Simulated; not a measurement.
## 1T-TiTe2 bilayer (AA) in a perpendicular field

Wanted: the out-of-plane response of the 1T-TiTe2 bilayer (AA). A positive field points along +c.

Calculated with an electronic-structure code; plane-wave DFT, PBE-D3(BJ), built-in PAW, in the first sound run; inputs show where later runs differ.

## (1) The structure

The cell holds 6 atoms: 4 Te and 2 Ti. Its edges and angles: a = 3.750 Å, b = 3.750 Å, c = 52.352 Å, α = 90.0°, β = 90.0°, γ = 120.0°. Regions: layer 1: 1T-TiTe2, 3 atoms (2 Te and 1 Ti); layer 2: 1T-TiTe2, 3 atoms (2 Te and 1 Ti). Vacuum lies along c.

## (2) Relaxing the slab

The starting cell is a guess, so the in-plane lattice and the atoms are relaxed first, with the slab cut off from its images along the normal.

input.yaml

```yaml
crystal:
  lattice:
    - [3.75, 0.0, 0.0]
    - [-1.875, 3.2475952642, 0.0]
    - [0.0, 0.0, 52.3518433073]
  atoms:
    - { symbol: Te, position: [0.6666666667, 0.3333333333, 0.3982667788] }
    - { symbol: Ti, position: [0.0, 0.0, 0.433374632] }
    - { symbol: Te, position: [0.3333333333, 0.6666666667, 0.4684824851] }
    - { symbol: Te, position: [0.6666666667, 0.3333333333, 0.5315175149] }
    - { symbol: Ti, position: [0.0, 0.0, 0.566625368] }
    - { symbol: Te, position: [0.3333333333, 0.6666666667, 0.6017332212] }
  periodic: [true, true, false]
kpoints:
  mp_grid: { grid: [12, 12, 1] }
hamiltonian:
  xc: pbe
  dispersion: d3bj
scf:
  occupations: { method: fermi_dirac, width: 0.05 }
  convergence: { dr2_threshold: 1.0e-09 }
relax:
  f_tol: 0.004
  max_steps: 90
  cell: {}
output:
  write_potential: true
  write_density: true
  volumetric_format: npy
```

Launch:

```
$ dft run input.yaml --threads 4 --pin off --max-ram 6144MiB --backend cpu --events-out ev --progress --plain --runs-dir out
```

Numbers of over 12 decimals in the logs are rounded to 6 here.

Log:

```text
Warning: relax.cell: scf.convergence.dr2_threshold = 1e-9 eV is looser than the 1.40680404295e-10 eV advised for a relaxation that steers and ends on the stress (1e-10 eV for each atom of the cell: 6, times the square of relax.cell.stress_2d_tol = 0.05 N/m over 20.7 Å (the atoms' height at the walk's start and 5 Å past either face), 2.421e-2 GPa, over a crystal's default 0.05). What an SCF threshold leaves in a stress goes as its square root, and in the free energy as the threshold itself, and one threshold admits the most on a small cell: [figures from the program's tests cut] Set scf.convergence.dr2_threshold to 1.40680404295e-10 eV or tighter. [rest of the remark cut]
Engine: dft, x86_64-unknown-linux-gnu
Pseudopotentials: kind: paw
Pseudopotential: Te, paw, valence charge 16, recommended cutoff 420 eV (normal), Te.paw
Pseudopotential: Ti, paw, valence charge 12, recommended cutoff 420 eV (normal), Ti.paw
Functional definition: PBE
  parameter kappa = 0.804
  parameter beta = 0.066725
  exchange = pbe_x(kappa = kappa, mu = beta*pi^2/3)
  correlation = pbe_c(beta = beta)
Crystal: 6 atoms, lattice volume = 637.566 Å³
Basis set: ecut = 420 eV, 12535 PW (Γ), exchange–correlation on 54×54×720 points (8 copies of the dense FFT grid, shifted against one another)
Bands: 53, of which v1, the nominal top of the filled ones, is band 44 counted from 1 (43 counted from 0)
Symmetry: 12 space group operations
Space group: P-3m1 (ITA 164), of the structure as read, at distance tolerance 8.6e-5 Å
k-points: 19 of 144
Non-local potential: Te, projectors of the file, l = 0: 2, l = 1: 2, l = 2: 2, l = 3: 2
Non-local potential: Ti, projectors of the file, l = 0: 3, l = 1: 2, l = 2: 3, l = 3: 1
PAW form: soft (Blöchl's): semilocal exchange-correlation on the pseudo side does not see the compensation charge
PAW one-centre angular grid: Te, 590 points (default); XC on 64 Gauss nodes
PAW one-centre angular grid: Ti, 590 points (default); XC on 64 Gauss nodes
Initial density: superposition of atomic densities (neutral atoms: chi_scale 0, normalization atom), corrected by the library's trained network
Initial wavefunctions: pseudopotential atomic-orbital guess
Functional: x = pbe(κ = 0.804, μ = 0.219515), c = pbe(β = 0.066725)
SCF iter   1: F=—  HF=-32925.613521 eV  |F-HF|=—  |Δ(HF+E_count)|=         —  Δρ=1.44e-3  dr2=4.18e-2  ethr=1.77e-3  ⟨swp⟩=14.5  Hψ=5534  notcnv=0
preconditioner: auto → LDOS  [metal: Δε(μ)=0.062 eV  Ē_g=5.879 eV  σ=0.050 eV  W_gap=0.30  n_scr=62 (ndim 8)  ℏωp=8.3 eV  f_vac=0.720  D(μ)=2.86/eV (n_scr^D=14)  β→1.0]
SCF iter   2: F=—  HF=-32925.610859 eV  |F-HF|=—  |Δ(HF+E_count)|=   2.66e-3  Δρ=1.34e-3  dr2=4.70e-2  ethr=4.75e-5  ⟨swp⟩=3.5  Hψ=2357  notcnv=0  defer=8
SCF iter   3: F=—  HF=-32925.607692 eV  |F-HF|=—  |Δ(HF+E_count)|=   3.17e-3  Δρ=3.50e-4  dr2=3.95e-3  ethr=4.75e-5  ⟨swp⟩=2.3  Hψ=1378  notcnv=0  defer=8
SCF iter   4: F=—  HF=-32925.607336 eV  |F-HF|=—  |Δ(HF+E_count)|=   3.56e-4  Δρ=8.78e-5  dr2=8.20e-5  ethr=4.49e-6  ⟨swp⟩=3.0  Hψ=1495  notcnv=0  defer=8
SCF iter   5: F=—  HF=-32925.607360 eV  |F-HF|=—  |Δ(HF+E_count)|=   2.43e-5  Δρ=1.95e-5  dr2=2.58e-6  ethr=9.31e-8  ⟨swp⟩=3.3  Hψ=1966  notcnv=0  defer=8
SCF iter   6: F=—  HF=-32925.607402 eV  |F-HF|=—  |Δ(HF+E_count)|=   4.13e-5  Δρ=8.55e-6  dr2=1.40e-6  ethr=2.93e-9  ⟨swp⟩=3.6  Hψ=2223  notcnv=0  defer=8
SCF iter   7: F=—  HF=-32925.607402 eV  |F-HF|=—  |Δ(HF+E_count)|=   6.74e-7  Δρ=2.64e-6  dr2=1.17e-7  ethr=1.59e-9  ⟨swp⟩=2.8  Hψ=1439  notcnv=0  defer=8
SCF iter   8: F=—  HF=-32925.607403 eV  |F-HF|=—  |Δ(HF+E_count)|=   1.34e-7  Δρ=9.96e-7  dr2=8.32e-9  ethr=1.33e-10  ⟨swp⟩=3.4  Hψ=2006  notcnv=0  defer=8
SCF iter   9: F=-32925.607403 eV  HF=-32925.607403 eV  |F-HF|=8.44e-9  |Δ(HF+E_count)|=   4.36e-8  Δρ=2.54e-7  dr2=5.33e-10  ethr=1.14e-12  ⟨swp⟩=12.5  Hψ=7133  notcnv=0
SCF 1 converged in 9 iterations: F = -32925.607403 eV  dr2 = 5.33e-10
  greatest PAW one-centre occupation: 0.999 electrons in one spin orbital (limit 2), on the Ti atom at site 4 (counted from 0), in its partial waves of l = 0
relax step   1: F+E_penalty+E_count = -32925.60740263 eV  Δ(F+E_penalty+E_count) = +0.000e0 eV  max|allowed force component| = 8.358e-1 eV/Å  Δτ_max = 0.0000 Å  P = -5.871 N/m  Ω = 637.566 Å³  fix = [c, alpha, beta]  reactions: c -0.000 N/m  (9 SCF iters, accepted)
Crystal: 6 atoms, lattice volume = 623.374 Å³
Basis set: ecut = 420 eV, 12235 PW (Γ), exchange–correlation on 54×54×720 points (8 copies of the dense FFT grid, shifted against one another)
Initial density: handed on by an earlier stage of this run
Initial wavefunctions: those handed on with the density
iter 1 solved again at ethr=9.14e-4 eV; its pass at ethr=3.10e-3 eV (dr2=8.05e-1 eV) is discarded
SCF iter   1: F=—  HF=-32925.809220 eV  |F-HF|=—  |Δ(HF+E_count)|=         —  Δρ=7.11e-3  dr2=8.03e-1  ethr=9.14e-4  ⟨swp⟩=2.1  Hψ=6544  notcnv=0
preconditioner: auto → LDOS  [metal: Δε(μ)=0.079 eV  Ē_g=6.077 eV  σ=0.050 eV  W_gap=0.34  n_scr=50 (ndim 8)  ℏωp=8.4 eV  f_vac=0.728  D(μ)=2.54/eV (n_scr^D=14)  β→1.0]
SCF iter   2: F=—  HF=-32925.852149 eV  |F-HF|=—  |Δ(HF+E_count)|=   4.29e-2  Δρ=7.77e-3  dr2=1.17e0  ethr=9.13e-4  ⟨swp⟩=4.1  Hψ=1918  notcnv=0  defer=1
SCF iter   3: F=—  HF=-32925.733464 eV  |F-HF|=—  |Δ(HF+E_count)|=   1.19e-1  Δρ=7.80e-4  dr2=3.41e-3  ethr=9.13e-4  ⟨swp⟩=3.3  Hψ=1704  notcnv=0  defer=11
SCF iter   4: F=—  HF=-32925.730175 eV  |F-HF|=—  |Δ(HF+E_count)|=   3.29e-3  Δρ=3.67e-4  dr2=3.21e-3  ethr=3.87e-6  ⟨swp⟩=4.2  Hψ=2566  notcnv=0  defer=15
SCF iter   5: F=—  HF=-32925.729519 eV  |F-HF|=—  |Δ(HF+E_count)|=   6.57e-4  Δρ=9.02e-5  dr2=2.56e-4  ethr=3.65e-6  ⟨swp⟩=3.8  Hψ=2155  notcnv=0  defer=15
SCF iter   6: F=—  HF=-32925.729510 eV  |F-HF|=—  |Δ(HF+E_count)|=   8.25e-6  Δρ=2.23e-5  dr2=1.49e-5  ethr=2.90e-7  ⟨swp⟩=2.9  Hψ=1443  notcnv=0  defer=15
SCF iter   7: F=—  HF=-32925.729520 eV  |F-HF|=—  |Δ(HF+E_count)|=   1.01e-5  Δρ=1.02e-5  dr2=4.46e-6  ethr=1.69e-8  ⟨swp⟩=3.1  Hψ=2019  notcnv=0  defer=15
SCF iter   8: F=—  HF=-32925.729553 eV  |F-HF|=—  |Δ(HF+E_count)|=   3.25e-5  Δρ=3.57e-6  dr2=2.34e-7  ethr=5.07e-9  ⟨swp⟩=2.8  Hψ=1327  notcnv=0  defer=15
SCF iter   9: F=—  HF=-32925.729553 eV  |F-HF|=—  |Δ(HF+E_count)|=   1.10e-7  Δρ=8.21e-7  dr2=8.53e-9  ethr=2.66e-10  ⟨swp⟩=3.6  Hψ=2000  notcnv=0  defer=15
SCF iter  10: F=-32925.729553 eV  HF=-32925.729553 eV  |F-HF|=3.57e-9  |Δ(HF+E_count)|=   7.77e-9  Δρ=2.52e-7  dr2=6.70e-10  ethr=1.14e-12  ⟨swp⟩=12.3  Hψ=7338  notcnv=0
SCF 2 converged in 10 iterations: F = -32925.729553 eV  dr2 = 6.70e-10
[...]
SCF iter   8: F=—  HF=-32925.868700 eV  |F-HF|=—  |Δ(HF+E_count)|=   3.40e-7  Δρ=1.50e-6  dr2=2.36e-8  ethr=1.41e-10  ⟨swp⟩=3.1  Hψ=2142  notcnv=0
SCF iter   9: F=—  HF=-32925.868700 eV  |F-HF|=—  |Δ(HF+E_count)|=   5.41e-8  Δρ=4.42e-7  dr2=1.07e-9  ethr=2.69e-11  ⟨swp⟩=3.2  Hψ=2151  notcnv=0
SCF iter  10: F=-32925.868700 eV  HF=-32925.868700 eV  |F-HF|=2.90e-9  |Δ(HF+E_count)|=   8.16e-9  Δρ=1.34e-7  dr2=6.36e-11  ethr=1.14e-12  ⟨swp⟩=11.5  Hψ=6761  notcnv=0
SCF 3 converged in 10 iterations: F = -32925.868700 eV  dr2 = 6.36e-11
relax step   3: F+E_penalty+E_count = -32925.86870021 eV  Δ(F+E_penalty+E_count) = -1.391e-1 eV  max|allowed force component| = 1.011e-1 eV/Å  Δτ_max = 0.1933 Å  P = -0.680 N/m  Ω = 617.000 Å³  energy of the carried Pulay correction = +7.435e-4 eV  fix = [c, alpha, beta]  reactions: c -0.000 N/m  (10 SCF iters, accepted)
[...]
relax step   4: F+E_penalty+E_count = -32925.86813178 eV  Δ(F+E_penalty+E_count) = +5.684e-4 eV  max|allowed force component| = 2.117e-1 eV/Å  Δτ_max = 0.1918 Å  P = +0.407 N/m  Ω = 612.790 Å³  energy of the carried Pulay correction = +8.987e-4 eV  fix = [c, alpha, beta]  (10 SCF iters, rejected (line search))
[...]
relax step   5: F+E_penalty+E_count = -32925.88199959 eV  Δ(F+E_penalty+E_count) = -1.330e-2 eV  max|allowed force component| = 4.271e-2 eV/Å  Δτ_max = 0.0848 Å  P = -0.007 N/m  Ω = 615.165 Å³  energy of the carried Pulay correction = +8.110e-4 eV  fix = [c, alpha, beta]  reactions: c -0.000 N/m  (9 SCF iters, accepted)
[...]
relax step   6: F+E_penalty+E_count = -32925.88314792 eV  Δ(F+E_penalty+E_count) = -1.148e-3 eV  max|allowed force component| = 8.182e-3 eV/Å  Δτ_max = 0.0263 Å  P = +0.013 N/m  Ω = 615.234 Å³  energy of the carried Pulay correction = +8.085e-4 eV  fix = [c, alpha, beta]  reactions: c +0.000 N/m  (8 SCF iters, accepted)
[...]
relax step   7: F+E_penalty+E_count = -32925.88316397 eV  Δ(F+E_penalty+E_count) = -1.604e-5 eV  max|allowed force component| = 1.738e-3 eV/Å  Δτ_max = 0.0044 Å  P = -0.004 N/m  Ω = 615.505 Å³  energy of the carried Pulay correction = +7.985e-4 eV  fix = [c, alpha, beta]  reactions: c -0.000 N/m  (7 SCF iters, accepted)
Basis set: ecut = 420 eV, 12019 PW (Γ), exchange–correlation on 50×50×720 points (8 copies of the dense FFT grid, shifted against one another)
Initial wavefunctions: pseudopotential atomic-orbital guess (no wavefunctions were taken with the density)
iter 1 solved again at ethr=1.28e-6 eV; its pass at ethr=3.10e-3 eV (dr2=1.12e-3 eV) is discarded
SCF iter   1: F=—  HF=-32925.882269 eV  |F-HF|=—  |Δ(HF+E_count)|=         —  Δρ=1.74e-5  dr2=2.74e-7  ethr=1.28e-6  ⟨swp⟩=5.0  Hψ=8825  notcnv=0
eigensolver tolerance schedule: the retry pair's looser diagonalisation over-reported the residual by 4102.62 of it (diagonalisation noise at an unbounded share of the residual, at the tolerance the schedule requests for it); recorded, not acted on — ethr = c·dr2/N_el stays at c = 1.0e-1
preconditioner: auto → LDOS  [metal: Δε(μ)=0.068 eV  Ē_g=6.208 eV  σ=0.050 eV  W_gap=0.33  n_scr=50 (ndim 8)  ℏωp=8.5 eV  f_vac=0.733  D(μ)=2.38/eV (n_scr^D=12)  β→1.0]
SCF iter   2: F=—  HF=-32925.882306 eV  |F-HF|=—  |Δ(HF+E_count)|=   3.71e-5  Δρ=5.06e-6  dr2=1.52e-7  ethr=3.11e-10  ⟨swp⟩=5.3  Hψ=3305  notcnv=0
SCF iter   3: F=—  HF=-32925.882306 eV  |F-HF|=—  |Δ(HF+E_count)|=   9.45e-8  Δρ=1.50e-6  dr2=4.63e-8  ethr=1.72e-10  ⟨swp⟩=3.0  Hψ=2012  notcnv=0
SCF iter   4: F=—  HF=-32925.882306 eV  |F-HF|=—  |Δ(HF+E_count)|=  7.28e-10  Δρ=7.41e-7  dr2=7.41e-9  ethr=5.26e-11  ⟨swp⟩=4.0  Hψ=2465  notcnv=0
SCF iter   5: F=-32925.882306 eV  HF=-32925.882306 eV  |F-HF|=2.95e-9  |Δ(HF+E_count)|=   6.96e-9  Δρ=1.45e-7  dr2=1.53e-10  ethr=1.14e-12  ⟨swp⟩=14.4  Hψ=8119  notcnv=0
SCF 8 converged in 5 iterations: F = -32925.882306 eV  dr2 = 1.53e-10
relax step   8: F+E_penalty+E_count = -32925.88230565 eV  Δ(F+E_penalty+E_count) = +8.583e-4 eV  max|allowed force component| = 1.731e-3 eV/Å  Δτ_max = 0.0000 Å  P = -0.001 N/m  Ω = 615.505 Å³  fix = [c, alpha, beta]  reactions: c -0.000 N/m  stress off target by 1.34e-3 N/m on what of the cell is left free  SCF on the basis re-selected at this cell (its energy is not comparable with the rows above)  (5 SCF iters)
basis re-selected at this cell: Δ(F+E_penalty+E_count) = +8.583e-4 eV, ΔP = +0.003 N/m vs the last step (what re-selecting the basis moved, of the pressure what is left beyond the Pulay correction that the steps carried, after the strain that the cell walked since its last selection, with what the two solves' SCF thresholds leave and, on support functions, any second-order correction that the steps lacked; it is no measure of the basis error at this ecutwfc). The dense FFT grid was sized anew with the basis: this SCF ran on 25×25×360 points, the steps before it on 27×27×360, so part of this shift can come from that change (see relax.cell in the input reference). [rest of the remark cut]
SCF converged after 5 iterations
Free energy (F): -32925.882306 eV
Harris-Foulkes:  -32925.882306 eV  (|F-HF|=2.95e-9)
Internal energy: -32925.861993 eV  (E = F + TS)
E sigma→0 (E₀):  -32925.872149 eV
Entropy (-TS):   -0.020313 eV (-3.385 meV/atom)
Fermi energy:    -4.821214 eV
--- Per-component energies (eV) ---
  E_band       = -2663.007647
  E_kinetic    = 1268.746315
  E_local      = -539697.176477  (includes V_loc(G=0)·N_el)
  E_nonlocal   = -1223.833336
  E_hartree    = 269757.395741
  E_xc         = -693.961770
  E_vxc        = -663.004041  (∫ρ·V_xc dr)
  E_paw        = -20745.296965  (= ΣΔE_a)
  E_vpaw       = -1862.528401  (= ΣTr[D̂ρ^β])
  E_aug_tail   = -0.000491  (compensation charges beyond the density's cutoff)
  E_ewald      = 258410.883097
  E_disp       = -2.618108  (pairwise vdW)
  E_smearing   = -0.020313  (= −TS)
  E_closure    = -0.000000  (closes the sum)
  Σ components = -32925.882306   (vs F -32925.882306, Δ=0.00e0)
--- Forces (eV/Å), atoms counted from 1 ---
  atom   1  Te    -0.00000000     0.00000000     0.00075089
  atom   2  Ti     0.00000000    -0.00000000    -0.00173147
  atom   3  Te    -0.00000000    -0.00000000     0.00169343
  atom   4  Te    -0.00000000     0.00000000    -0.00169343
  atom   5  Ti     0.00000000     0.00000000     0.00173147
  atom   6  Te    -0.00000000    -0.00000000    -0.00075089
  max |Σ_I F_I| component: 4.63e-18 eV/Å
--- 2D stress c σ (N/m, compression-positive) ---
       -0.001338      -0.000000      -0.000000
       -0.000000      -0.001338       0.000000
       -0.000000       0.000000      -0.000000
  P = ½ c Tr σ = -0.0013 N/m
--- Band table (eV; the first three rows and the last of 19) ---
  k-point 0: bands = [... 40 lower, -4.4658, -4.3419, -4.3419, -4.3356, -4.3356, -3.8146, -3.6722, -3.6722, ... 5 higher]
  k-point 1: bands = [... 40 lower, -4.8939, -4.7828, -4.6061, -4.5438, -4.4419, -4.1493, -3.5909, -3.5048, ... 5 higher]
  k-point 2: bands = [... 40 lower, -5.9082, -5.3075, -5.0179, -4.9009, -4.5299, -4.3126, -3.6262, -3.3611, ... 5 higher]
  k-point 18: bands = [... 40 lower, -7.0317, -7.0317, -6.6976, -6.6976, -3.6898, -3.6898, -3.6256, -3.6203, ... 5 higher]
  the weakly bound empty levels are not read free of the cell's end (no_gap_told)
--- Relaxed structure (7 steps of the walk, 6 accepted, 1 SCFs on fresh bases) ---
  F+E_penalty+E_count = -32925.88230565 eV   max|allowed force component| = 1.731e-3 eV/Å   (the final SCF, on the basis selected at the relaxed cell)
  cell:  # Å, volume = 615.5049 Å³
    - [3.684550, 0.0, 0]
    - [-1.842275, 3.190914, 0]
    - [0, 0, 52.3518433073]
  atoms:
    - { symbol: Te, position: [0.666667, 0.333333, 0.404713] }
    - { symbol: Ti, position: [9.111649510283885e-18, 0, 0.438466] }
    - { symbol: Te, position: [0.333333, 0.666667, 0.471593] }
    - { symbol: Te, position: [0.666667, 0.333333, 0.528407] }
    - { symbol: Ti, position: [-9.111649510283886e-18, 0, 0.561534] }
    - { symbol: Te, position: [0.333333, 0.666667, 0.595287] }
```

Elapsed: 65 s, on 4 threads of Intel Xeon Platinum 8488C (Sapphire Rapids), shared host; peak memory 1.5 GiB; 4.1 min of CPU time.

Step by step:

```csv
step,energy less that of the first step (eV),largest force component (eV/Å),volume (Å³)
1,0.0000,0.8358,637.57
2,-0.1221,0.7734,623.37
3,-0.2613,0.1011,617.00
4,-0.2607,0.2117,612.79
5,-0.2746,0.0427,615.17
6,-0.2757,0.0082,615.23
7,-0.2758,0.0017,615.50
8*,-0.2749,0.0017,615.50
```

Relaxation steps marked * repeat the geometry before them on a plane-wave basis chosen anew for their cell, so energy and pressure can jump there. Relaxation step 4 was tried and not accepted.

Forces are held to the 12 operations that the run works with; a distortion that breaks them can't arise in this run.

```csv
cell as run,before,after,change
a (Å),3.750,3.685,-1.7 %
b (Å),3.750,3.685,-1.7 %
```

The atoms that moved most (Å, along periodic axes as changes of fractional coordinates times the final cell, across vacuum about the mean position):

```csv
atom,dx,dy,dz,length
Te6,0.000,0.000,-0.337,0.337
Te1,0.000,0.000,0.337,0.337
Ti5,0.000,0.000,-0.267,0.267
Ti2,0.000,0.000,0.267,0.267
Te3,0.000,0.000,0.163,0.163
Te4,0.000,0.000,-0.163,0.163
```

Final coordinates:

```cif
data_structure
_symmetry_space_group_name_H-M 'P 1'
_symmetry_Int_Tables_number 1
_cell_length_a 3.6845
_cell_length_b 3.6845
_cell_length_c 52.3518
_cell_angle_alpha 90.000
_cell_angle_beta 90.000
_cell_angle_gamma 120.000
_cell_volume 615.50
loop_
_atom_site_label
_atom_site_type_symbol
_atom_site_fract_x
_atom_site_fract_y
_atom_site_fract_z
_atom_site_occupancy
Te1 Te 0.66667 0.33333 0.40471 1
Ti2 Ti 0.00000 0.00000 0.43847 1
Te3 Te 0.33333 0.66667 0.47159 1
Te4 Te 0.66667 0.33333 0.52841 1
Ti5 Ti 0.00000 0.00000 0.56153 1
Te6 Te 0.33333 0.66667 0.59529 1
```

This step gave:

| Property | Result |
| --- | --- |
| energy at zero smearing | -32925.8721 eV |

The lattice constant a goes from 3.750 to 3.685 Å.

(Continued in part 2 of 3.)

[Logs are printed without paths, hosts, clocks, repeated set-up lines and the standing remarks that a program may print on its own settings, such as how far it seeks lower states.]

[Hosts, paths, dates, database ids (printed as entryN), source tags and the programs' standing remarks are cut or masked in the printed files.]

[Maps of the electrostatic potential energy from the program leave out the sawtooth potential of an applied field or a dipole correction, so their vacuum need not be flat; planar profiles and work functions include it.]
